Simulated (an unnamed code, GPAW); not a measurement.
# STM contrast on CO/W(110)

What would a tunnelling microscope show on CO/W(110)?

Calculated with GPAW 26.7.0 and the unnamed code; unnamed-code plane waves; slab in vacuum with a dipole correction, relaxation; PAW set soft_1, in the first sound run; inputs show where later runs differ.

**1. The structure**

The cell holds 18 atoms: 16 W, 1 C and 1 O. Cell: a = 5.473 Å, b = 5.473 Å, c = 27.695 Å, α = 90.0°, β = 90.0°, γ = 70.5°. Vacuum lies along c.

**2. Relaxation**

The atoms are relaxed first, since the surface dipole, and with it the work function, follows the positions of the outer layers. The lowest 8 atoms are held at bulk positions and keep their forces.

Input file input.yaml:

```yaml
crystal:
  lattice:
    - [4.4689148571, -3.16, 0.0]
    - [4.4689148571, 3.16, 0.0]
    - [0.0, 0.0, 27.6952372588]
  atoms:
    - { symbol: W, position: [0.0, 0.0, 0.3249656219] }
    - { symbol: W, position: [0.25, 0.25, 0.4056458272] }
    - { symbol: W, position: [0.0, 0.0, 0.4863260326] }
    - { symbol: W, position: [0.25, 0.25, 0.5670062379] }
    - { symbol: W, position: [0.0, 0.5, 0.3249656219] }
    - { symbol: W, position: [0.25, 0.75, 0.4056458272] }
    - { symbol: W, position: [0.0, 0.5, 0.4863260326] }
    - { symbol: W, position: [0.25, 0.75, 0.5670062379] }
    - { symbol: W, position: [0.5, 0.0, 0.3249656219] }
    - { symbol: W, position: [0.75, 0.25, 0.4056458272] }
    - { symbol: W, position: [0.5, 0.0, 0.4863260326] }
    - { symbol: W, position: [0.75, 0.25, 0.5670062379] }
    - { symbol: W, position: [0.5, 0.5, 0.3249656219] }
    - { symbol: W, position: [0.75, 0.75, 0.4056458272] }
    - { symbol: W, position: [0.5, 0.5, 0.4863260326] }
    - { symbol: W, position: [0.75, 0.75, 0.5670062379] }
    - { symbol: C, position: [0.42, 0.42, 0.6331499201] }
    - { symbol: O, position: [0.42, 0.42, 0.6750343781] }
kpoints:
  mp_grid: { grid: [6, 6, 1] }
hamiltonian:
  xc: pbe
  pseudopotentials: { kind: paw, paw: { folder: soft_1 } }
scf:
  occupations: { method: fermi_dirac, width: 0.1 }
efield:
  axis: 3
  dipole_correction: true
  ramp_width: 0.05
relax:
  f_tol: 0.02
  max_steps: 60
  constraints: [{ sites: [0, 1, 4, 5, 8, 9, 12, 13] }]
output:
  write_potential: true
  write_density: true
  volumetric_format: npy
```

The run is started by

```console
> dft run input.yaml --threads 4 --pin off --max-ram 8192MiB --backend cpu --events-out ev --progress --plain --runs-dir out
```

Numbers of over 12 decimals in the logs are rounded to 6 here.

Output:

```text
Engine: dft, aarch64-unknown-linux-gnu
Pseudopotentials: kind: paw
Pseudopotential: W, paw, valence charge 14, recommended cutoff 420 eV (normal), soft_1/W.paw
Pseudopotential: C, paw, valence charge 4, recommended cutoff 420 eV (normal), soft_1/C.paw
Pseudopotential: O, paw, valence charge 6, recommended cutoff 420 eV (normal), soft_1/O.paw
Functional definition: PBE
  parameter kappa = 0.804
  parameter beta = 0.066725
  exchange = pbe_x(kappa = kappa, mu = beta*pi^2/3)
  correlation = pbe_c(beta = beta)
Crystal: 18 atoms, lattice volume = 782.212 Å³
Basis set: ecut = 420 eV, 15301 PW (Γ), exchange–correlation on 80×80×384 points (8 copies of the dense FFT grid, shifted against one another)
Bands: 141, of which v1, the nominal top of the filled ones, is band 117 counted from 1 (116 counted from 0)
Symmetry: 2 space group operations
Space group: Cm (ITA 8), of the structure as read, at distance tolerance 9.2e-5 Å
k-points: 13 of 36 (time reversal used)
Non-local potential: W, projectors of the file, l = 0: 3, l = 1: 2, l = 2: 2, l = 3: 1
Non-local potential: C, projectors of the file, l = 0: 2, l = 1: 2, l = 2: 1
Non-local potential: O, projectors of the file, l = 0: 2, l = 1: 2, l = 2: 1
PAW form: soft (Blöchl's): semilocal exchange-correlation on the pseudo side does not see the compensation charge
PAW one-centre angular grid: W, 590 points (default); XC on 64 Gauss nodes
PAW one-centre angular grid: C, 110 points (default); XC on 64 Gauss nodes
PAW one-centre angular grid: O, 110 points (default); XC on 64 Gauss nodes
Initial density: superposition of atomic densities (neutral atoms: chi_scale 0, normalization atom)
Initial wavefunctions: pseudopotential atomic-orbital guess
Functional: x = pbe(κ = 0.804, μ = 0.219515), c = pbe(β = 0.066725)
SCF iter   1: F=—  HF=-166988.233116 eV  |F-HF|=—  |Δ(HF+E_count)|=         —  Δρ=4.33e-2  dr2=4.88e1  ethr=3.10e-3  p=-0.000 e·Å  D=-1.28e-7 V/Å  ΔV_dip=0.00 eV  dr2_dipole=1.12e0  V_vac-E_F(+/−)=6.99/6.99 eV  ⟨swp⟩=8.0  Hψ=8720  notcnv=0
efield: sawtooth ramp at fractional position 0.9750 (placed from the atoms, in the widest stretch of the axis that holds none; the zero of the levels goes with the place), width 0.0500; the density the first Hamiltonian is built on has a dipole p = -0.000 e·Å; the dipole correction subtracts the counter field D = -1.28e-7 V/Å, which shifts the + side's vacuum level by +0.00 eV against the − side's; the planar-averaged density in the ramp window peaks in size at 3.3e-7 e/Å³
preconditioner: auto → LDOS  [metal: Δε(μ)=0.022 eV  Ē_g=5.279 eV  σ=0.100 eV  W_gap=0.06  n_scr=134 (ndim 8)  ℏωp=13.5 eV  f_vac=0.578  D(μ)=11.84/eV (n_scr^D=64)  β→1.0]
SCF iter   2: F=—  HF=-166983.016293 eV  |F-HF|=—  |Δ(HF+E_count)|=    5.22e0  Δρ=2.17e-2  dr2=1.11e1  ethr=3.10e-3  p=-0.072 e·Å  D=-1.66e-2 V/Å  ΔV_dip=0.46 eV  dr2_dipole=4.11e-1  V_vac-E_F(+/−)=5.00/4.54 eV  ⟨swp⟩=4.4  Hψ=5054  notcnv=0
SCF iter   3: F=—  HF=-166981.491054 eV  |F-HF|=—  |Δ(HF+E_count)|=    1.53e0  Δρ=6.28e-3  dr2=9.74e-1  ethr=3.10e-3  p=-0.052 e·Å  D=-1.20e-2 V/Å  ΔV_dip=0.33 eV  dr2_dipole=7.20e-4  V_vac-E_F(+/−)=5.58/5.24 eV  ⟨swp⟩=3.2  Hψ=3787  notcnv=0
SCF iter   4: F=—  HF=-166981.280227 eV  |F-HF|=—  |Δ(HF+E_count)|=   2.11e-1  Δρ=1.89e-3  dr2=6.48e-2  ethr=4.16e-4  p=-0.074 e·Å  D=-1.71e-2 V/Å  ΔV_dip=0.47 eV  dr2_dipole=5.09e-3  V_vac-E_F(+/−)=5.53/5.05 eV  ⟨swp⟩=3.1  Hψ=3675  notcnv=0
SCF iter   5: F=—  HF=-166981.285224 eV  |F-HF|=—  |Δ(HF+E_count)|=   5.00e-3  Δρ=6.93e-4  dr2=7.52e-3  ethr=2.77e-5  p=-0.083 e·Å  D=-1.92e-2 V/Å  ΔV_dip=0.53 eV  dr2_dipole=5.83e-4  V_vac-E_F(+/−)=5.50/4.97 eV  ⟨swp⟩=2.4  Hψ=3001  notcnv=0
SCF iter   6: F=—  HF=-166981.286508 eV  |F-HF|=—  |Δ(HF+E_count)|=   1.28e-3  Δρ=1.80e-4  dr2=7.77e-4  ethr=3.22e-6  p=-0.086 e·Å  D=-2.00e-2 V/Å  ΔV_dip=0.55 eV  dr2_dipole=3.56e-7  V_vac-E_F(+/−)=5.49/4.94 eV  ⟨swp⟩=3.2  Hψ=3593  notcnv=0
SCF iter   7: F=—  HF=-166981.286685 eV  |F-HF|=—  |Δ(HF+E_count)|=   1.76e-4  Δρ=7.75e-5  dr2=1.63e-4  ethr=3.32e-7  p=-0.088 e·Å  D=-2.04e-2 V/Å  ΔV_dip=0.57 eV  dr2_dipole=5.89e-7  V_vac-E_F(+/−)=5.48/4.92 eV  ⟨swp⟩=2.2  Hψ=2606  notcnv=0
SCF iter   8: F=—  HF=-166981.286703 eV  |F-HF|=—  |Δ(HF+E_count)|=   1.81e-5  Δρ=3.45e-5  dr2=3.07e-5  ethr=6.99e-8  p=-0.089 e·Å  D=-2.07e-2 V/Å  ΔV_dip=0.57 eV  dr2_dipole=1.93e-6  V_vac-E_F(+/−)=5.48/4.91 eV  ⟨swp⟩=2.2  Hψ=2509  notcnv=0
SCF iter   9: F=-166981.286708 eV  HF=-166981.286705 eV  |F-HF|=2.83e-6  |Δ(HF+E_count)|=   2.02e-6  Δρ=1.30e-5  dr2=2.61e-6  ethr=4.27e-9  p=-0.090 e·Å  D=-2.07e-2 V/Å  ΔV_dip=0.57 eV  dr2_dipole=3.00e-7  V_vac-E_F(+/−)=5.48/4.91 eV  ⟨swp⟩=13.4  Hψ=18364  notcnv=0
SCF 1 converged in 9 iterations: F = -166981.286708 eV  dr2 = 2.61e-6
  greatest PAW one-centre occupation: 0.999 electrons in one spin orbital (limit 2), on the W atom at site 1 (counted from 0), in its partial waves of l = 0
relax step   1: F+E_penalty+E_count = -166981.28670786 eV  Δ(F+E_penalty+E_count) = +0.000e0 eV  max|allowed force component| = 3.033e0 eV/Å  Δτ_max = 0.0000 Å  (9 SCF iters, dr2 threshold 1.00e-5 eV, accepted)
Initial density: handed on by an earlier stage of this run
Initial wavefunctions: those handed on with the density
iter 1 solved again at ethr=2.03e-3 eV; its pass at ethr=3.10e-3 eV (dr2=4.76e0 eV) is discarded
SCF iter   1: F=—  HF=-166981.858732 eV  |F-HF|=—  |Δ(HF+E_count)|=         —  Δρ=1.28e-2  dr2=4.85e0  ethr=2.03e-3  p=-0.090 e·Å  D=-2.07e-2 V/Å  ΔV_dip=0.57 eV  dr2_dipole=1.55e0  V_vac-E_F(+/−)=5.53/4.95 eV  ⟨swp⟩=1.0  Hψ=7394  notcnv=0
efield: sawtooth ramp at fractional position 0.9750 (handed on by an earlier solve), width 0.0500; the density the first Hamiltonian is built on has a dipole p = -0.090 e·Å; the dipole correction subtracts the counter field D = -2.07e-2 V/Å, which shifts the + side's vacuum level by +0.57 eV against the − side's; the planar-averaged density in the ramp window peaks in size at 3.9e-7 e/Å³
preconditioner: auto → LDOS  [metal: Δε(μ)=0.046 eV  Ē_g=4.923 eV  σ=0.100 eV  W_gap=0.11  n_scr=134 (ndim 8)  ℏωp=13.5 eV  f_vac=0.585  D(μ)=11.30/eV (n_scr^D=64)  β→1.0]
SCF iter   2: F=—  HF=-166981.667618 eV  |F-HF|=—  |Δ(HF+E_count)|=   1.91e-1  Δρ=4.49e-3  dr2=4.39e-1  ethr=2.03e-3  p=-0.134 e·Å  D=-3.11e-2 V/Å  ΔV_dip=0.86 eV  dr2_dipole=4.22e-2  V_vac-E_F(+/−)=5.75/4.89 eV  ⟨swp⟩=2.2  Hψ=2854  notcnv=0
[...]
relax step   7: F+E_penalty+E_count = -166981.88596445 eV  Δ(F+E_penalty+E_count) = -1.889e-3 eV  max|allowed force component| = 5.763e-1 eV/Å  Δτ_max = 0.1421 Å  (8 SCF iters, accepted)
relax step   8: F+E_penalty+E_count = -166981.88845392 eV  Δ(F+E_penalty+E_count) = -2.489e-3 eV  max|allowed force component| = 1.111e-1 eV/Å  Δτ_max = 0.0380 Å  (5 SCF iters, dr2 threshold 2.08e-5 eV, accepted)
relax step   9: F+E_penalty+E_count = -166981.88807098 eV  Δ(F+E_penalty+E_count) = +3.829e-4 eV  max|allowed force component| = 1.596e-1 eV/Å  Δτ_max = 0.0154 Å  (5 SCF iters, dr2 threshold 7.71e-7 eV, rejected (line search))
relax step  10: F+E_penalty+E_count = -166981.88966633 eV  Δ(F+E_penalty+E_count) = -1.212e-3 eV  max|allowed force component| = 2.699e-2 eV/Å  Δτ_max = 0.0075 Å  (6 SCF iters, accepted)
SCF iter   1: F=—  HF=-166981.889050 eV  |F-HF|=—  |Δ(HF+E_count)|=         —  Δρ=1.88e-4  dr2=1.75e-4  ethr=1.92e-6  p=-0.110 e·Å  D=-2.55e-2 V/Å  ΔV_dip=0.70 eV  dr2_dipole=6.38e-6  V_vac-E_F(+/−)=5.61/4.91 eV  ⟨swp⟩=3.0  Hψ=3169  notcnv=0
efield: sawtooth ramp at fractional position 0.9750 (handed on by an earlier solve), width 0.0500; the density the first Hamiltonian is built on has a dipole p = -0.110 e·Å; the dipole correction subtracts the counter field D = -2.55e-2 V/Å, which shifts the + side's vacuum level by +0.70 eV against the − side's; the planar-averaged density in the ramp window peaks in size at 3.6e-7 e/Å³
preconditioner: auto → LDOS  [metal: Δε(μ)=0.036 eV  Ē_g=4.918 eV  σ=0.100 eV  W_gap=0.09  n_scr=134 (ndim 8)  ℏωp=13.5 eV  f_vac=0.584  D(μ)=11.59/eV (n_scr^D=64)  β→1.0]
SCF iter   2: F=—  HF=-166981.889012 eV  |F-HF|=—  |Δ(HF+E_count)|=   3.75e-5  Δρ=8.84e-5  dr2=5.89e-5  ethr=7.49e-8  p=-0.111 e·Å  D=-2.56e-2 V/Å  ΔV_dip=0.71 eV  dr2_dipole=1.16e-7  V_vac-E_F(+/−)=5.62/4.91 eV  ⟨swp⟩=3.0  Hψ=3494  notcnv=0
SCF iter   3: F=—  HF=-166981.889687 eV  |F-HF|=—  |Δ(HF+E_count)|=   6.74e-4  Δρ=1.18e-5  dr2=1.61e-6  ethr=2.52e-8  p=-0.110 e·Å  D=-2.55e-2 V/Å  ΔV_dip=0.71 eV  dr2_dipole=1.44e-8  V_vac-E_F(+/−)=5.62/4.91 eV  ⟨swp⟩=3.0  Hψ=2756  notcnv=0
SCF iter   4: F=—  HF=-166981.889686 eV  |F-HF|=—  |Δ(HF+E_count)|=   4.10e-8  Δρ=5.31e-6  dr2=5.77e-7  ethr=6.87e-10  p=-0.110 e·Å  D=-2.55e-2 V/Å  ΔV_dip=0.71 eV  dr2_dipole=6.68e-9  V_vac-E_F(+/−)=5.62/4.91 eV  ⟨swp⟩=3.0  Hψ=3847  notcnv=0
SCF iter   5: F=-166981.889686 eV  HF=-166981.889686 eV  |F-HF|=1.77e-8  |Δ(HF+E_count)|=  5.53e-10  Δρ=1.66e-6  dr2=4.64e-8  ethr=4.27e-11  p=-0.110 e·Å  D=-2.55e-2 V/Å  ΔV_dip=0.71 eV  dr2_dipole=1.44e-9  V_vac-E_F(+/−)=5.62/4.91 eV  ⟨swp⟩=9.2  Hψ=14790  notcnv=0
SCF 11 converged in 5 iterations: F = -166981.889686 eV  dr2 = 4.64e-8
relax step  11: F+E_penalty+E_count = -166981.88968648 eV  Δ(F+E_penalty+E_count) = -2.015e-5 eV  max|allowed force component| = 4.489e-3 eV/Å  Δτ_max = 0.0055 Å  (5 SCF iters, accepted)
NSCF: frozen V_eff on 13 k-points
the band table was solved once a step of the walk had ended and its energy, with any forces and stress, was formed, with the checks that follow a solve (7496 applications of the Hamiltonian). They found nothing against the state; the energy, forces and stress were not computed again (output.eigenvalues in the input reference)
WARN: The output density's exchange-correlation potential varies sharply where the density is thin. Do not read a vacuum level from v_tot or v_xc, or from such a field of the output density. On a cell that repeats whose density bears no net charge and no dipole along the vacuum's axis use v_es (v_loc + v_h of the components); under efield.dipole_correction with no amplitude use v_es + v_field, which holds any externa [...]
SCF converged after 5 iterations
Free energy (F): -166981.889686 eV
Harris-Foulkes:  -166981.889686 eV  (|F-HF|=1.77e-8)
Internal energy: -166981.506852 eV  (E = F + TS)
E sigma→0 (E₀):  -166981.698269 eV
Entropy (-TS):   -0.382834 eV (-21.269 meV/atom)
Fermi energy:    4.036638 eV
Dipole field:    D = -0.025534 V/Å  (p = -0.110380 e·Å, saw-weighted, corrected)
Work function:   Φ+ = 5.6154 eV   Φ− = 4.9082 eV
Levels:          The Fermi level and band energies are counted from a zero that moves with the ramp; work functions are not
--- Per-component energies (eV) ---
  E_band       = -5482.415354
  E_kinetic    = 6973.455122
  E_local      = -359962.810295  (includes V_loc(G=0)·N_el)
  E_nonlocal   = -324.894397
  E_hartree    = 177157.316135
  E_xc         = -4383.372994
  E_vxc        = -3825.876948  (∫ρ·V_xc dr)
  E_paw        = -137507.063306  (= ΣΔE_a)
  E_vpaw       = -2649.560794  (= ΣTr[D̂ρ^β])
  E_aug_tail   = 0.003157  (compensation charges beyond the density's cutoff)
  E_efield     = 0.001409  (sawtooth field / dipole correction)
  E_vefield    = -7.375665  (∫n·V_field dr)
  E_ewald      = 151065.858316
  E_smearing   = -0.382834  (= −TS)
  E_closure    = 0.000000  (closes the sum)
  Σ components = -166981.889686   (vs F -166981.889686, Δ=0.00e0)
--- Forces (eV/Å), atoms counted from 1 ---
  atom   1  W     -0.04838074     0.00000000     0.39350405
  atom   2  W     -0.04110334     0.00000000    -0.37777298
  atom   3  W     -0.00130555     0.00000000    -0.00069280
  atom   4  W     -0.00390221     0.00000000     0.00026069
  atom   5  W      0.00865626    -0.05271428     0.31663935
  atom   6  W     -0.01317393     0.01687783    -0.38654384
  atom   7  W     -0.00024896    -0.00222160    -0.00085604
  atom   8  W      0.00085248     0.00139674    -0.00001473
  atom   9  W      0.00865626     0.05271428     0.31663935
  atom  10  W     -0.01317393    -0.01687783    -0.38654384
  atom  11  W     -0.00024896     0.00222160    -0.00085604
  atom  12  W      0.00085248    -0.00139674    -0.00001473
  atom  13  W      0.03023579     0.00000000     0.35596547
  atom  14  W      0.06797966     0.00000000    -0.22909734
  atom  15  W      0.00314357     0.00000000     0.00175427
  atom  16  W     -0.00060785     0.00000000    -0.00287365
  atom  17  C      0.00448888     0.00000000     0.00246794
  atom  18  O     -0.00270987     0.00000000    -0.00205189
  max |Σ_I F_I| component: 8.68e-5 eV/Å
--- Band table (eV; the first three rows and the last of 13) ---
  k-point 0: bands = [... 113 lower, 4.5424, 4.6497, 4.7054, 4.7610, 4.8703, 4.9974, 5.0841, 5.2590, ... 20 higher]
  k-point 1: bands = [... 113 lower, 4.0523, 4.1920, 4.2638, 4.4207, 4.6207, 5.0811, 5.1245, 5.2979, ... 20 higher]
  k-point 2: bands = [... 113 lower, 3.2435, 3.5352, 3.8369, 3.9665, 4.2153, 4.4092, 4.5934, 4.6952, ... 20 higher]
  k-point 12: bands = [... 113 lower, 3.2284, 3.2619, 3.2849, 3.3298, 3.4862, 3.5235, 3.7046, 3.8768, ... 20 higher]
--- Relaxed structure (11 steps of the walk, 10 accepted, 0 SCFs on fresh bases) ---
  F+E_penalty+E_count = -166981.88968648 eV   max|allowed force component| = 4.489e-3 eV/Å
  atoms:
    - { symbol: W, position: [0.0, 0.0, 0.324966] }
    - { symbol: W, position: [0.25, 0.25, 0.4056458272] }
    - { symbol: W, position: [0.00265615, 0.00265615, 0.488229] }
    - { symbol: W, position: [0.252266, 0.252266, 0.570334] }
    - { symbol: W, position: [2.7755575615628914e-17, 0.5, 0.324966] }
    - { symbol: W, position: [0.25, 0.75, 0.4056458272] }
    - { symbol: W, position: [-0.00246463, 0.501119, 0.487095] }
    - { symbol: W, position: [0.248900, 0.754045, 0.566890] }
    - { symbol: W, position: [0.5, 2.7755575615628914e-17, 0.324966] }
    - { symbol: W, position: [0.75, 0.25, 0.4056458272] }
    - { symbol: W, position: [0.501119, -0.00246463, 0.487095] }
    - { symbol: W, position: [0.754045, 0.248900, 0.566890] }
    - { symbol: W, position: [0.5, 0.5, 0.324966] }
    - { symbol: W, position: [0.75, 0.75, 0.4056458272] }
    - { symbol: W, position: [0.497503, 0.497503, 0.487847] }
    - { symbol: W, position: [0.747084, 0.747084, 0.565457] }
    - { symbol: C, position: [0.363384, 0.363384, 0.634129] }
    - { symbol: O, position: [0.416009, 0.416009, 0.672988] }
```

Elapsed: 8 min, on 4 threads of Arm Neoverse V1, shared host; peak memory 2.7 GiB.

Relaxation path:

| step | energy less that of the first step (eV) | largest force component (eV/Å) |
| --- | --- | --- |
| 1 | 0.0000 | 3.0330 |
| 2 | -0.3285 | 1.1957 |
| 3 | -0.4537 | 0.4613 |
| 4 | -0.5440 | 0.4632 |
| 5 | -0.5904 | 0.3149 |
| 6 | -0.5974 | 0.0784 |
| 7 | -0.5993 | 0.5763 |
| 8 | -0.6017 | 0.1111 |
| 9 | -0.6014 | 0.1596 |
| 10 | -0.6030 | 0.0270 |
| 11 | -0.6030 | 0.0045 |

Relaxation step 9 was tried and not accepted.

Forces are held to the 2 operations that the run works with; a distortion that breaks them can't arise in this run.

The atoms that moved most (Å):

| atom | dx | dy | dz | length |
| --- | --- | --- | --- | --- |
| C17 | -0.506 | 0.000 | 0.027 | 0.507 |
| W4 | 0.020 | 0.000 | 0.092 | 0.094 |
| O18 | -0.036 | 0.000 | -0.057 | 0.067 |
| W3 | 0.024 | 0.000 | 0.053 | 0.058 |
| W16 | -0.026 | 0.000 | -0.043 | 0.050 |
| W15 | -0.022 | 0.000 | 0.042 | 0.048 |
| W7 | -0.006 | 0.011 | 0.021 | 0.025 |
| W11 | -0.006 | -0.011 | 0.021 | 0.025 |

The relaxed structure:

```cif
data_structure
_symmetry_space_group_name_H-M 'P 1'
_symmetry_Int_Tables_number 1
_cell_length_a 5.4733
_cell_length_b 5.4733
_cell_length_c 27.6952
_cell_angle_alpha 90.000
_cell_angle_beta 90.000
_cell_angle_gamma 70.529
_cell_volume 782.21
loop_
_atom_site_label
_atom_site_type_symbol
_atom_site_fract_x
_atom_site_fract_y
_atom_site_fract_z
_atom_site_occupancy
W1 W 0.00000 0.00000 0.32497 1
W2 W 0.25000 0.25000 0.40565 1
W3 W 0.00266 0.00266 0.48823 1
W4 W 0.25227 0.25227 0.57033 1
W5 W 0.00000 0.50000 0.32497 1
W6 W 0.25000 0.75000 0.40565 1
W7 W 0.99754 0.50112 0.48709 1
W8 W 0.24890 0.75405 0.56689 1
W9 W 0.50000 0.00000 0.32497 1
W10 W 0.75000 0.25000 0.40565 1
W11 W 0.50112 0.99754 0.48709 1
W12 W 0.75405 0.24890 0.56689 1
W13 W 0.50000 0.50000 0.32497 1
W14 W 0.75000 0.75000 0.40565 1
W15 W 0.49750 0.49750 0.48785 1
W16 W 0.74708 0.74708 0.56546 1
C17 C 0.36338 0.36338 0.63413 1
O18 O 0.41601 0.41601 0.67299 1
```

This step gave:

- free energy: -166981.8897 eV
- smearing term TS: 0.3828 eV
- symmetry operations: 2
- upper work function: 5.615 eV
- lower work function: 4.908 eV
- dipole along the normal: -0.1104 e·Å
- dipole field: -0.02553 V/Å
- vacuum level above: 9.652 eV
- vacuum level below: 8.945 eV

The electrostatic potential energy of an electron (with the applied field's), less the Fermi level, planar mean oscillates, so the rows of the table below give means over windows of 1 Å about each position, cut where the curve ends. Its maxima inside the range that stand out by 2 % of the span (Å: eV): 10.1: -2.75, 12.4: -2.64, 14.6: -3.06. Its minima: 8.9: -18.2, 11.3: -18.8, 13.6: -18.7, 15.7: -18.3.

The electrostatic potential energy of an electron (with the applied field's), less the Fermi level, planar mean by z; means over each step:

| z (Å) | electrostatic potential energy of an electron (with the applied field's), less the Fermi level, planar mean (eV) |
| --- | --- |
| 0 | 5.13 |
| 1 | 4.92 |
| 2 | 4.91 |
| 3 | 4.91 |
| 4 | 4.91 |
| 5 | 4.90 |
| 6 | 4.84 |
| 7 | 4.15 |
| 8 | -3.06 |
| 9 | -16.5 |
| 10 | -6.07 |
| 11 | -15.8 |
| 12 | -8.41 |
| 13 | -12.4 |
| 14 | -12.5 |
| 15 | -9.10 |
| 16 | -14.8 |
| 17 | -0.649 |
| 18 | 2.02 |
| 19 | 3.83 |
| 20 | 5.55 |
| 21 | 5.61 |
| 22 | 5.62 |
| 23 | 5.62 |
| 24 | 5.62 |
| 25 | 5.62 |
| 26 | 5.62 |
| 27 | 5.55 |

The valence density, planar mean oscillates, so the rows of the table below give means over windows of 2.31 Å about each position, cut where the curve ends. Its maxima inside the range that stand out by 2 % of the span (Å: e/Å³): 8.9: 1.53, 11.3: 1.53, 13.6: 1.53, 15.7: 1.54, 18.6: 0.243. Its minima: 10.1: 0.353, 12.4: 0.336, 14.6: 0.366, 17.7: 0.126.

The valence density, planar mean by z; means over each step:

z (Å), valence density, planar mean (e/Å³) and a bar:
```
     3.46       0.00 
     5.77       0.00 
     8.08       0.58 ###################
    10.39       0.90 ##############################
    12.70       0.88 #############################
    15.01       0.91 ##############################
    17.32       0.25 ########
    19.63       0.07 ##
    21.94       0.00
```

The relaxation lowered the energy of the cell by 0.603 eV.

(Continued in part 2 of 3.)

[Logs are printed without paths, hosts, clocks, repeated set-up lines and the standing remarks that a program may print on its own settings, such as how far it seeks lower states.]

[Hosts, paths, dates, database ids (printed as entryN), source tags and the programs' standing remarks are cut or masked in the printed files.]
